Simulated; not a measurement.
# λ, α²F and ρ(T) of AlPd in the L11 ordering, part 2 of 5

How good a conductor is AlPd in the L11 ordering when only phonons scatter, and how much computing does the answer need?

DFT PBE, scalar-relativistic, plane waves, PAW.

So far. Step 2 (Relaxation): The largest force is now zero by symmetry and the largest stress component 0.024 GPa. The relaxed cell has a = 2.919, c = 12.200 Å (conventional setting).

The structure was built from a prototype and need not be the compound's stable phase.

## 3. Relaxing tightly for phonons

No force is left; the cell is relaxed once more with another smearing and tight thresholds.

The input, input.yaml:

```yaml
crystal:
  lattice:
    - [3.7242101385, 1.6598531342, 1.6598531342]
    - [1.6598531342, 3.7242101385, 1.6598531342]
    - [1.6598531342, 1.6598531342, 3.7242101385]
  atoms:
    - { symbol: Al, position: [0.0, 0.0, 0.0] }
    - { symbol: Pd, position: [0.5, 0.5, 0.5] }
kpoints:
  mp_grid: { grid: [12, 12, 12] }
hamiltonian:
  xc: pbe
scf:
  occupations: { method: methfessel_paxton, width: 0.2 }
output:
  forces: true
  stress: true
  eigenvalues: true
relax:
  adjacent_minimum: "off"
  f_tol: 0.001
  max_steps: 60
  cell: { stress_tol: 0.01 }
```

Run with:

```
$ dft run input.yaml --threads 4 --pin off --max-ram 8192MiB --backend cpu --events-out ev --progress --plain --runs-dir out
```

Numbers of over 12 decimals in the logs are rounded to 6 here.

The program printed:

```text
[the first part of the log is left out]
  E_hartree    = 1129.792684
  E_xc         = -209.563714
  E_vxc        = -242.148735  (∫ρ·V_xc dr)
  E_paw        = -4217.497241  (= ΣΔE_a)
  E_vpaw       = -333.100011  (= ΣTr[D̂ρ^β])
  E_aug_tail   = 0.000199  (compensation charges beyond the density's cutoff)
  E_ewald      = -2311.396069
  E_smearing   = 0.001397  (= −TS)
  E_closure    = 0.000000  (closes the sum)
  Σ components = -7511.783515   (vs F -7511.783515, Δ=0.00e0)
[...]
--- Stress (GPa, compression-positive) ---
       -0.006009       0.001623       0.001623
        0.001623      -0.006009       0.001623
        0.001623       0.001623      -0.006009
  P = ⅓ Tr σ = -0.0060 GPa (-0.060 kbar)
--- Band table (eV; the first three rows and the last of 189) ---
[...]
--- Relaxed structure (2 steps of the walk, 2 accepted, 1 SCFs on fresh bases) ---
[...]
cell:  # Å, volume = 30.0205 Å³
    - [3.724081, 1.659526, 1.659526]
    - [1.659526, 3.724081, 1.659526]
    - [1.659526, 1.659526, 3.724081]
  atoms:
    - { symbol: Al, position: [0, 0, 0] }
    - { symbol: Pd, position: [0.500000, 0.500000, 0.500000] }
```

Run time: 3.5 s. Hardware: 4 threads of Arm Neoverse V2, shared host; peak memory 0.37 GiB; 13 s of CPU time.

Little changed from the start: no atom moved by 0.005 Å and no cell edge by 0.1 %.

This step gave:

```yaml
pressure: -0.006009 GPa
```

The largest force is now zero by symmetry and the largest stress component 0.0060 GPa, small enough for phonons.

## 4. Lattice stability: q 2×2×2, k 6×6×6

Couplings are defined for a stable lattice alone, so phonons come first.

The input, input.yaml:

```yaml
crystal:
  lattice:
    - [3.7240807943, 1.6595264117, 1.6595264117]
    - [1.6595264117, 3.7240807943, 1.6595264117]
    - [1.6595264117, 1.6595264117, 3.7240807943]
  atoms:
    - { symbol: Al, position: [0.0, 0.0, 0.0] }
    - { symbol: Pd, position: [0.5, 0.5, 0.5] }
kpoints:
  mp_grid: { grid: [6, 6, 6] }
hamiltonian:
  xc: pbe
scf:
  occupations: { method: methfessel_paxton, width: 0.2 }
output:
  eigenvalues: true
phonons:
  method: dfpt
  qmesh: [2, 2, 2]
  temperatures: { t_max: 1000, t_step: 50 }
  qpath:
    path:
      - [[0.0, 0.0, 0.0], [0.5, 0.5, 0.5], [0.80469158, 0.19530842, 0.5]]
      - [[0.5, -0.19530842, 0.19530842], [0.5, 0.0, 0.0], [0.0, 0.0, 0.0], [0.34765421, -0.34765421, 0.0]]
      - [[0.65234579, 0.0, 0.34765421], [0.5, 0.0, 0.5], [0.0, 0.0, 0.0]]
    npoints: 10
```

The program printed:

```text
[...]
Crystal: 2 atoms, lattice volume = 30.021 Å³
Basis set: ecut = 420 eV, 565 PW (Γ), exchange–correlation on 60×60×60 points (8 copies of the dense FFT grid, shifted against one another)
Bands: 15, of which v1, the nominal top of the filled ones, is band 11 counted from 1 (10 counted from 0)
Symmetry: 12 space group operations
k-points: 32 of 216
[...]
SCF iter   1: F=—  HF=-7511.747613 eV  |F-HF|=—  |Δ(HF+E_count)|=         —  Δρ=2.44e-3  dr2=3.55e-3  ethr=1.77e-3  ⟨swp⟩=5.0  Hψ=2458  notcnv=0
[...]
SCF iter   8: F=-7511.747213 eV  HF=-7511.747213 eV  |F-HF|=1.82e-12  |Δ(HF+E_count)|=  6.37e-12  S|Δr|=    0.00e0  Δρ=3.99e-8  dr2=2.38e-13  ethr=1.00e-12  ⟨swp⟩=5.2  Hψ=1811  notcnv=0
SCF 1 converged in 8 iterations: F = -7511.747213 eV  dr2 = 2.38e-13
[...]
phonons: the bands overlap, so this run is a metal and interpolates without the dipole-dipole term. If the crystal is really an insulator or semiconductor, its LO-TO splitting is missing
NSCF: frozen V_eff on 32 k-points
[...]
DFPT response loops at q = (0, 0, 0) (fractional): preconditioner auto → Kerker (q_TF=auto, 2.571 Å⁻¹) (partly filled bands, converged f_vac=0.000); β = 1.00, the filter's whole step (`scf.mixing.beta` (0.50) is not read by the response loops under this deck's `scf.mixing.preconditioner`; to damp them name `kerker` or `kerker_dos`, under which they read `scf.mixing.beta`, and type it under 1.00, their step now; both keys bind the ground state too); Broyden in place of MSR1
[...]
SCF converged after 8 iterations
Stability not checked: this state was not tested for a lower state beside it, because cold or Methfessel-Paxton smearing, or corrected tetrahedra, fill the levels in a way that the test cannot read (fill_not_monotonic; see scf.lower_state_search)
Free energy (F): -7511.747213 eV
[...]
Internal energy: -7511.744362 eV  (E = F + TS)
E sigma→0 (E₀):  -7511.746500 eV
Entropy (-TS):   -0.002851 eV (-1.426 meV/atom)
Fermi energy:    14.634823 eV
[...]
--- Band table (eV; the first three rows and the last of 32) ---
  k-point 0: bands = [... 7 lower, 11.1698, 11.9658, 11.9658, 13.2782, 18.0911, 25.8967, 25.8967, 27.6513]
  k-point 1: bands = [... 7 lower, 11.0250, 11.5884, 11.8442, 14.6614, 18.5555, 21.7566, 24.5027, 25.6144]
  k-point 2: bands = [... 7 lower, 11.2226, 11.5318, 12.6414, 15.8967, 17.2575, 20.5257, 23.1855, 23.5402]
  k-point 31: bands = [... 7 lower, 11.1558, 11.1558, 12.0558, 12.0558, 23.2583, 25.9933, 25.9933, 27.1924]
--- Phonons (Γ-DFPT): 2 representative perturbations + reference (Σ response iterations 7) ---
  ASR residual: 1.945e-5 → 0.000e0 eV/Å²; symmetrization residual: 3.647e-6 eV/Å²
  ASR residual per site (eV/Å²): 1.58e-5 1.94e-5
  Γ frequencies (cm⁻¹): 0.00 0.00 0.00 158.15 158.15 291.69
--- Phonons (arbitrary-q DFPT): 4 irreducible q on the 2×2×2 mesh ---
  q = [0.0000, 0.0000, 0.0000] (star 1, of the zone-centre solve; hermiticity 2.05e-6, symmetrization 8.59e-13): -0.00 0.00 0.00 158.15 158.15 291.69
  q = [0.0000, 0.0000, -0.5000] (star 3, 4 solved perturbations in 360 linear systems a pass and spin channel, the states on 112 of 216 k-point pairs; hermiticity 1.63e-7, symmetrization 3.58e-13): 114.37 114.66 191.32 201.53 279.51 304.46
[...]
q = [-0.5000, -0.5000, -0.5000] (star 1, 2 solved perturbations on 68 of 216 k-point pairs; hermiticity 3.35e-12, symmetrization 7.50e-13): 71.00 71.00 144.13 159.34 159.34 342.82
  sum rule: each row above includes the acoustic sum rule's correction from the zone centre's row sums; it moved no ω² by more than (0.69 cm⁻¹)²
  mesh force constants: q→R imaginary residual 1.64e-17; ASR residual 1.945e-5 → 0.000e0 eV/Å²; symmetrization residual 4.441e-15 eV/Å²
  interpolated dispersion: 73 rows × 6 modes
  density of states and harmonic sums: on the 26×26×26 q-mesh, interpolated from the force constants of a 2×2×2 supercell (no non-analytic term)
  largest difference from the sums on the solved wave vectors: F 6.48e-2 eV, S 9.71e-5 and C_V 3.23e-5 eV/K
  zero-point energy: 0.068650 eV/cell   skipped modes (ω ≤ 0): 3   left out of the sums: 2.84e-5 of the cell's modes: C_V's classical limit lies that fraction below 3 k_B per atom; for a crystal, a wire or a layer, F and S can be off by more, and a phonons.interpolated_qmesh denser along its periods is the remedy for the sampling
```

Run time: 14 s. Hardware: 4 threads; peak memory 0.49 GiB; 53 s of CPU time.

This step gave:

```yaml
zero_point_energy: 0.06865 eV/cell
share_of_imaginary_modes_in_the_plain_interpolation_between_solved_wavevectors: 0
highest_frequency_solved_or_plainly_interpolated: 342.8 cm⁻¹
debye_temperature_second_moment: 370 K
```

Solved on the 2×2×2 mesh alone; all other wavevectors are interpolated. Phonon branches along the path, in cm⁻¹:

```
     point  branch 1  branch 2  branch 3  branch 4  branch 5  branch 6
         Γ         0         0         0       158       158       292
   halfway        50        50       108       159       159       316
         T        71        71       144       159       159       343
   halfway       102       126       132       186       245       306
        H2       109       153       158       249       272       276
jump to H0       109       153       158       249       272       276
   halfway       110       133       181       235       273       289
         L       114       115       191       202       280       304
   halfway        80        83       139       180       240       286
         Γ         0         0         0       158       158       292
   halfway        74       102       153       199       253       280
        S0       108       152       161       258       265       276
jump to S2       108       152       161       258       265       276
   halfway       102       127       161       219       269       294
         F        97       105       164       200       270       301
   halfway        76        78       140       184       238       287
         Γ         0         0         0       158       158       292
```

The phonon branches as a text plot (rows in cm⁻¹; labels by their first letter):

```
    336 |    ****
    321 |   *    **
    307 | **       *         ***                      **
    293 |*          **     **   * *********         **  **  *****
    279 |            *** *********         ****** **     ***
    264 |           *   ***                   * *********  *
    250 |          *    * *                 **  *
    236 |              *   *      *        *   *   *        *
    221 |         *   *     *      *                *        *
    207 |        *   *       ***          *   *      **
    193 |          **       ******  *       **         *****  *
    179 |       * *       **    **** *   ***   **           ** *
    164 |*********      **          ******    *  ** *******   ***
    150 |     *     ******                  **   ***       *
    136 |    * ***** **   **      *        *    *   *       *
    121 |   *     ***       ***    *          **     *       *
    107 |        * **********  ***        * **  **********
     93 |  *    * *                 *      *  **      ******  *
     79 | *    ***                *      *  **             **
     64 |   ***                    * *    **                 * *
     50 |                           *    **                   *
     36 | **                         ** **                     **
     21 |*                            * *                       *
      7 |*                             *
         Γ    T        H|H    L        Γ         S|S   F        Γ
```

Lowest modes at the softest wavevector of the mesh. Modes at q = (0.500, 0.500, 0.500), with each element's share of the kinetic energy:

```
mode  frequency (cm⁻¹)  Al %  Pd %
   1              71.0     0   100
   2              71.0     0   100
   3             144.1     0   100
   4             159.3   100     0
   5             159.3   100     0
   6             342.8   100     0
```

Displacements in mode 2 (71.0 cm⁻¹), the largest set to 1, in the home cell (x, y, z of the real part, then of the imaginary part):
```
Al1  0.00  0.00  0.00  0.00  0.00  0.00
Pd2  1.00 -0.19 -0.81 -0.09  0.25 -0.16
```

Displacements in mode 3 (144.1 cm⁻¹), the largest set to 1, in the home cell:
```
Al1  0.00  0.00  0.00
Pd2 -1.00 -1.00 -1.00
```

Among the solved wavevectors the lowest mode, translations apart, is 71 cm⁻¹, so these are real on this k mesh.

[end of part 2 of 5]

[Logs are printed without paths, hosts, clocks, repeated set-up lines and the standing remarks that a program may print on its own settings, such as how far it seeks lower states.]

[Hosts, paths, dates, database ids (printed as entryN), source tags and the programs' standing remarks are cut or masked in the printed files.]
